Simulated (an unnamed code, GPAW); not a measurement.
# 1T-BiTeBr under honeycomb SbBi, AA': converging a work function, part 2 of 3

How do cutoff, mesh, smearing and the dipole layer change the work function of 1T-BiTeBr under honeycomb SbBi, AA'?

GPAW 26.7.0 and the unnamed code; unnamed-code plane waves; layer without images along its normal, relaxation of atoms and in-plane cell, with D3(BJ) dispersion (the session's first sound run).

So far. Step 2 (Relaxing the atoms): The relaxation lowered the energy of the cell by 0.415 eV.

### Step 3. The slab's potential

The work function is the vacuum plateau of the electrostatic potential less the Fermi level; a dipole layer lets the two faces have plateaus of their own.

This step: GPAW, PAW setups; slab in vacuum (GPAW 26.7.0).

The cell differs from the one that the last finished run ended in (c 39.702 → 23.923 Å).

The input, run.py:

```python
import json
import numpy as np
from ase import Atoms
from gpaw import GPAW, PW

slab = Atoms(
    ['Br', 'Bi', 'Te', 'Bi', 'Sb'],
    positions=[
        [2.14612, 1.23906, 8.00000],
        [-0.00000, 0.00000, 9.82153],
        [0.00000, 2.47812, 11.59254],
        [2.14612, 1.23906, 14.27814],
        [-0.00000, 0.00000, 15.92256]],
    cell=[[4.29224, 0.0, 0.0], [-2.14612, 3.71719, -0.0], [0.0, -0.0, 23.9226]],
    pbc=[True, True, False])

slab.calc = GPAW(mode=PW(400), xc='PBE', kpts={'size': (9, 9, 1), 'gamma': True},
                 occupations={'name': 'fermi-dirac', 'width': 0.05}, nbands='160%',
                 convergence={'density': 1e-05}, maxiter=200,
                 poissonsolver={'dipolelayer': 'xy'},
                 symmetry={'tolerance': 1e-3}, txt='slab.txt')
result = {}
energy = slab.get_potential_energy()
fermi = slab.calc.get_fermi_level()
v = slab.calc.get_electrostatic_potential().mean((0, 1)) - fermi
n = slab.calc.get_pseudo_density().mean((0, 1))
L = slab.cell[2, 2]
z = np.arange(len(v)) * L / len(v)
low, high = slab.positions[:, 2].min(), slab.positions[:, 2].max()
below, above = np.interp([low - 5.8, high + 5.8], z, v)
slopes = [np.interp(x, z, np.gradient(v, z)) for x in (low - 5.8, high + 5.8)]
eps = np.array([[slab.calc.get_eigenvalues(k, s) for k in range(len(slab.calc.get_ibz_k_points()))]
                for s in range(slab.calc.get_number_of_spins())]) - fermi
top, bottom = eps[eps < 0].max(), eps[eps > 0].min()
dipole = slab.get_dipole_moment()[2]
print(f'energy {energy:.4f} eV, Fermi level {fermi:.4f} eV, dipole {dipole:.5f} e A')
print(f'potential 5.8 A off the faces, from the Fermi level: lower {below:.4f} eV, upper {above:.4f} eV')
print(f'slope of the potential there: lower {slopes[0]:.5f}, upper {slopes[1]:.5f} eV/A')
print(f'nearest levels on the mesh: {top:.4f} and {bottom:.4f} eV')
print('magnetic moment', round(slab.get_magnetic_moment(), 3))
result.update(energy=energy, fermi=fermi, dipole=dipole, below=below, above=above, slopes=slopes, edges=[top, bottom],
              z=z.tolist(), v=v.tolist(), n=n.tolist(), positions=slab.positions.tolist(),
              forces=slab.get_forces(apply_constraint=False).tolist(), moments=slab.get_magnetic_moments().tolist())
json.dump(result, open('result.json', 'w'))
```

Started as:

```bash
> OMP_NUM_THREADS=1 OPENBLAS_NUM_THREADS=1 python run.py
```

Log:

```text
energy -19.6396 eV, Fermi level -0.2471 eV, dipole 0.03382 e A
potential 5.8 A off the faces, from the Fermi level: lower 4.9886 eV, upper 4.6002 eV
slope of the potential there: lower -0.00001, upper 0.00002 eV/A
nearest levels on the mesh: -0.2278 and 0.1311 eV
magnetic moment 0.0
```

This step gave:

```yaml
dipole_along_the_normal: 0.03382 e·Å
levels_nearest_the_fermi_level_on_the_mesh: -0.2278, 0.1311 eV from the Fermi level
upper_work_function: 4.600 eV
lower_work_function: 4.989 eV
```

The electrostatic potential energy of an electron (without an applied field's), less the Fermi level, planar mean oscillates, so the rows of the table below give means over windows of 2.24 Å about each position, cut where the curve ends. Its maxima inside the range that stand out by 2 % of the span (Å: eV): 8.8: -1.63, 10.7: -4.13, 12.9: 1.84, 15.2: -4.60. Its minima: 8.0: -8.93, 9.8: -14.4, 11.5: -13.5, 14.3: -13.5, 15.9: -12.2.

Electrostatic potential energy of an electron (without an applied field's), less the Fermi level, planar mean against z; means over each step:

z (Å), electrostatic potential energy of an electron (without an applied field's), less the Fermi level, planar mean (eV) and a bar from the least value:
```
     1.12        5.0 ##############################
     3.36        5.0 ##############################
     5.60        4.9 ##############################
     7.84       -2.4 #############
    10.08       -8.1 
    12.32       -4.3 #########
    14.56       -7.8 
    16.80       -1.9 ##############
    19.04        4.6 #############################
    21.28        4.6 #############################
    23.52        4.6 #############################
```

The pseudo valence density, planar mean oscillates, so the rows of the table below give means over windows of 1 Å about each position, cut where the curve ends. Its maxima inside the range that stand out by 2 % of the span (Å: e/Å³): 8.3: 0.281, 9.8: 0.926, 12.2: 0.210, 14.3: 0.932, 16.0: 0.949. Its minima: 9.0: 0.232, 11.5: 0.0903, 13.0: 0.0936, 15.2: 0.299.

Table of pseudo valence density, planar mean by z; means over each step:

```
z (Å)  pseudo valence density, planar mean (e/Å³)
    4                                      1.0e-5
    5                                      2.4e-4
    6                                     0.00565
    7                                      0.0991
    8                                       0.256
    9                                       0.309
   10                                       0.643
   11                                       0.236
   12                                       0.158
   13                                       0.121
   14                                       0.588
   15                                       0.420
   16                                       0.685
   17                                       0.104
   18                                     0.00888
   19                                      6.8e-4
   20                                      5.3e-5
```

Force by atom:

```
atom  x (eV/Å)  y (eV/Å)  z (eV/Å)    size
 Br1    0.0000    0.0000   -0.0833  0.0833
 Bi2    0.0000    0.0000   -0.0641  0.0641
 Te3    0.0000    0.0000   -0.0284  0.0284
 Bi4    0.0000    0.0000    0.0823  0.0823
 Sb5    0.0000    0.0000    0.0956  0.0956
```

The potential is flat to 2.1e-5 eV/Å where it is read, so the vacuum is wide enough. The geometry is the other program's minimum (found with a dispersion term); here the largest force on a free atom is 0.096 eV/Å.

### Step 4. Cutoff 200

The cutoff limits how sharply the smooth valence waves can vary, which tells mostly near the atoms.

run.py, as its differences from that of step 3:

```diff
@@ -16,3 +16,3 @@
 
-slab.calc = GPAW(mode=PW(400), xc='PBE', kpts={'size': (9, 9, 1), 'gamma': True},
+slab.calc = GPAW(mode=PW(200), xc='PBE', kpts={'size': (9, 9, 1), 'gamma': True},
                  occupations={'name': 'fermi-dirac', 'width': 0.05}, nbands='160%',
```

Log:

```text
energy -15.3347 eV, Fermi level -0.2563 eV, dipole 0.03433 e A
potential 5.8 A off the faces, from the Fermi level: lower 5.0029 eV, upper 4.6117 eV
slope of the potential there: lower 0.00038, upper 0.00003 eV/A
nearest levels on the mesh: -0.2277 and 0.1309 eV
magnetic moment 0.0
```

The run finished. A setting was moved off its sound value on purpose, so it serves as a test and not as the result.

The fault put into the input: a cutoff under that of the base run: the energy of the cell lies 4.3 eV from the base value (ecut = 200).

Side by side:

```
                     quantity  this run  sound run  difference
dipole along the normal (e·Å)  0.034331   0.033819      5.1e-4
     upper work function (eV)    4.6117     4.6002      0.0115
     lower work function (eV)    5.0029     4.9886      0.0143
```

### Step 5. Cutoff 300

The cutoff limits how sharply the smooth valence waves can vary, which tells mostly near the atoms.

run.py, as its differences from that of step 4:

```diff
@@ -16,3 +16,3 @@
 
-slab.calc = GPAW(mode=PW(200), xc='PBE', kpts={'size': (9, 9, 1), 'gamma': True},
+slab.calc = GPAW(mode=PW(300), xc='PBE', kpts={'size': (9, 9, 1), 'gamma': True},
                  occupations={'name': 'fermi-dirac', 'width': 0.05}, nbands='160%',
```

Log:

```text
energy -18.1257 eV, Fermi level -0.2510 eV, dipole 0.03372 e A
potential 5.8 A off the faces, from the Fermi level: lower 4.9951 eV, upper 4.6079 eV
slope of the potential there: lower -0.00014, upper 0.00017 eV/A
nearest levels on the mesh: -0.2270 and 0.1301 eV
magnetic moment 0.0
```

The run finished. A setting was moved off its sound value on purpose, so it serves as a test and not as the result.

The fault put into the input: a cutoff under that of the base run: the energy of the cell lies 1.5 eV from the base value (ecut = 300).

Side by side:

```
                     quantity  this run  sound run  difference
dipole along the normal (e·Å)  0.033723   0.033819     -9.6e-5
     upper work function (eV)    4.6079     4.6002     0.00768
     lower work function (eV)    4.9951     4.9886     0.00643
```

### Step 6. Cutoff 700: ecut = 700

The cutoff limits how sharply the smooth valence waves can vary, which tells mostly near the atoms.

run.py, as its differences from that of step 5:

```diff
@@ -16,3 +16,3 @@
 
-slab.calc = GPAW(mode=PW(300), xc='PBE', kpts={'size': (9, 9, 1), 'gamma': True},
+slab.calc = GPAW(mode=PW(700), xc='PBE', kpts={'size': (9, 9, 1), 'gamma': True},
                  occupations={'name': 'fermi-dirac', 'width': 0.05}, nbands='160%',
```

Log:

```text
energy -19.8722 eV, Fermi level -0.2482 eV, dipole 0.03386 e A
potential 5.8 A off the faces, from the Fermi level: lower 4.9887 eV, upper 4.6003 eV
slope of the potential there: lower 0.00004, upper -0.00001 eV/A
nearest levels on the mesh: -0.2282 and 0.1314 eV
magnetic moment 0.0
```

This step gave:

```
dipole along the normal                    : 0.03386 e·Å
levels nearest the Fermi level on the mesh : -0.2282, 0.1314 eV from the Fermi level
```

The electrostatic potential energy of an electron (without an applied field's), less the Fermi level, planar mean oscillates, so the rows of the table below give means over windows of 2.2 Å about each position, cut where the curve ends. Its maxima inside the range that stand out by 2 % of the span (Å: eV): 8.8: -1.60, 10.7: -4.07, 12.9: 1.84, 15.1: -4.56. Its minima: 8.1: -8.87, 9.8: -14.3, 11.6: -13.6, 14.3: -13.5, 15.9: -12.1.

Table of electrostatic potential energy of an electron (without an applied field's), less the Fermi level, planar mean by z; means over each step:

```
z (Å)  electrostatic potential energy of an electron (without an applied field's), less the Fermi level, planar mean (eV)
 1.10                                                                                                                4.97
 3.30                                                                                                                4.99
 5.50                                                                                                                4.93
 7.70                                                                                                               -2.09
 9.90                                                                                                               -7.67
12.10                                                                                                               -5.05
14.30                                                                                                               -6.89
16.50                                                                                                               -3.64
18.70                                                                                                                4.51
20.90                                                                                                                4.60
23.10                                                                                                                4.61
```

The pseudo valence density, planar mean oscillates, so the rows of the table below give means over windows of 2.28 Å about each position, cut where the curve ends. Its maxima inside the range that stand out by 2 % of the span (Å: e/Å³): 8.5: 0.280, 9.8: 0.909, 12.0: 0.210, 14.3: 0.929, 15.9: 1.00. Its minima: 9.0: 0.231, 11.6: 0.0863, 13.0: 0.0932, 15.1: 0.297.

Pseudo valence density, planar mean against z; means over each step:

```
z (Å)  pseudo valence density, planar mean (e/Å³)
 3.42                                      5.5e-6
 5.70                                     0.00710
 7.98                                       0.219
10.26                                       0.449
12.54                                       0.144
14.82                                       0.581
17.10                                       0.193
19.38                                      6.1e-4
21.66                                      1.9e-6
```

Force by atom:

```
atom  x (eV/Å)  y (eV/Å)  z (eV/Å)    size
 Br1    0.0000    0.0000   -0.0830  0.0830
 Bi2    0.0000    0.0000   -0.0606  0.0606
 Te3    0.0000    0.0000   -0.0315  0.0315
 Bi4    0.0000    0.0000    0.0880  0.0880
 Sb5    0.0000    0.0000    0.0872  0.0872
```

The upper face's work function is 4.600 eV, against 4.600 eV in the first plane-wave PBE run at this geometry.

### Step 7. K mesh 3×3

The mesh in the plane samples the bands: a metal's Fermi level needs it dense, and band edges must lie on it.

run.py, as its differences from that of step 6:

```diff
@@ -16,3 +16,3 @@
 
-slab.calc = GPAW(mode=PW(700), xc='PBE', kpts={'size': (9, 9, 1), 'gamma': True},
+slab.calc = GPAW(mode=PW(400), xc='PBE', kpts={'size': (3, 3, 1), 'gamma': True},
                  occupations={'name': 'fermi-dirac', 'width': 0.05}, nbands='160%',
```

Log:

```text
energy -19.4095 eV, Fermi level -0.2882 eV, dipole 0.03173 e A
potential 5.8 A off the faces, from the Fermi level: lower 4.9935 eV, upper 4.6287 eV
slope of the potential there: lower -0.00001, upper 0.00003 eV/A
nearest levels on the mesh: -0.2358 and 0.2102 eV
magnetic moment 0.0
```

The run finished with changed settings (kpts = [3, 3]); it serves as a test.

Side by side:

```
                     quantity  this run  sound run  difference
dipole along the normal (e·Å)  0.031734   0.033819    -0.00209
     upper work function (eV)    4.6287     4.6002      0.0285
     lower work function (eV)    4.9935     4.9886     0.00489
```

One result that differs is the dipole along the normal, 0.0317 e·Å against 0.0338 e·Å.

### Step 8. K mesh 5×5

The mesh in the plane samples the bands: a metal's Fermi level needs it dense, and band edges must lie on it.

run.py, as its differences from that of step 7:

```diff
@@ -16,3 +16,3 @@
 
-slab.calc = GPAW(mode=PW(400), xc='PBE', kpts={'size': (3, 3, 1), 'gamma': True},
+slab.calc = GPAW(mode=PW(400), xc='PBE', kpts={'size': (5, 5, 1), 'gamma': True},
                  occupations={'name': 'fermi-dirac', 'width': 0.05}, nbands='160%',
```

Log:

```text
energy -19.6355 eV, Fermi level -0.3357 eV, dipole 0.03711 e A
potential 5.8 A off the faces, from the Fermi level: lower 5.0917 eV, upper 4.6659 eV
slope of the potential there: lower -0.00001, upper 0.00002 eV/A
nearest levels on the mesh: -0.2396 and 0.2257 eV
magnetic moment 0.0
```

The run finished with changed settings (kpts = [5, 5]); it serves as a test.

Side by side:

```
                     quantity  this run  sound run  difference
dipole along the normal (e·Å)  0.037109   0.033819     0.00329
     upper work function (eV)    4.6659     4.6002      0.0658
     lower work function (eV)    5.0917     4.9886       0.103
```

One result that differs is the dipole along the normal, 0.0371 e·Å against 0.0338 e·Å.

### Step 9. K mesh 14×14: kpts = [14, 14]

The mesh in the plane samples the bands: a metal's Fermi level needs it dense, and band edges must lie on it.

run.py, as its differences from that of step 8:

```diff
@@ -16,3 +16,3 @@
 
-slab.calc = GPAW(mode=PW(400), xc='PBE', kpts={'size': (5, 5, 1), 'gamma': True},
+slab.calc = GPAW(mode=PW(400), xc='PBE', kpts={'size': (14, 14, 1), 'gamma': True},
                  occupations={'name': 'fermi-dirac', 'width': 0.05}, nbands='160%',
```

Log:

```text
energy -19.6428 eV, Fermi level -0.2089 eV, dipole 0.03438 e A
potential 5.8 A off the faces, from the Fermi level: lower 4.9547 eV, upper 4.5599 eV
slope of the potential there: lower -0.00001, upper 0.00002 eV/A
nearest levels on the mesh: -0.2079 and 0.0926 eV
magnetic moment 0.0
```

Numbers from this step:

| Item | Value |
| --- | --- |
| dipole along the normal | 0.03438 e·Å |
| levels nearest the Fermi level on the mesh | -0.2079, 0.09255 eV from the Fermi level |
| upper work function | 4.560 eV |
| lower work function | 4.955 eV |

The electrostatic potential energy of an electron (without an applied field's), less the Fermi level, planar mean oscillates, so the rows of the table below give means over windows of 2.24 Å about each position, cut where the curve ends. Its maxima inside the range that stand out by 2 % of the span (Å: eV): 8.8: -1.67, 10.7: -4.16, 12.9: 1.80, 15.2: -4.65. Its minima: 8.0: -8.96, 9.8: -14.4, 11.5: -13.5, 14.3: -13.5, 15.9: -12.2.

Electrostatic potential energy of an electron (without an applied field's), less the Fermi level, planar mean against z; means over each step:

```
z (Å)  electrostatic potential energy of an electron (without an applied field's), less the Fermi level, planar mean (eV)
 1.12                                                                                                                4.94
 3.36                                                                                                                4.95
 5.60                                                                                                                4.87
 7.84                                                                                                               -2.46
10.08                                                                                                               -8.09
12.32                                                                                                               -4.32
14.56                                                                                                               -7.89
16.80                                                                                                               -1.96
19.04                                                                                                                4.52
21.28                                                                                                                4.56
23.52                                                                                                                4.57
```

The upper face's work function is 4.560 eV, against 4.600 eV in the first plane-wave PBE run at this geometry.

(Continued in part 3 of 3.)

[Logs are printed without paths, hosts, clocks, repeated set-up lines and the standing remarks that a program may print on its own settings, such as how far it seeks lower states.]

[Hosts, paths, dates, database ids (printed as entryN), source tags and the programs' standing remarks are cut or masked in the printed files.]
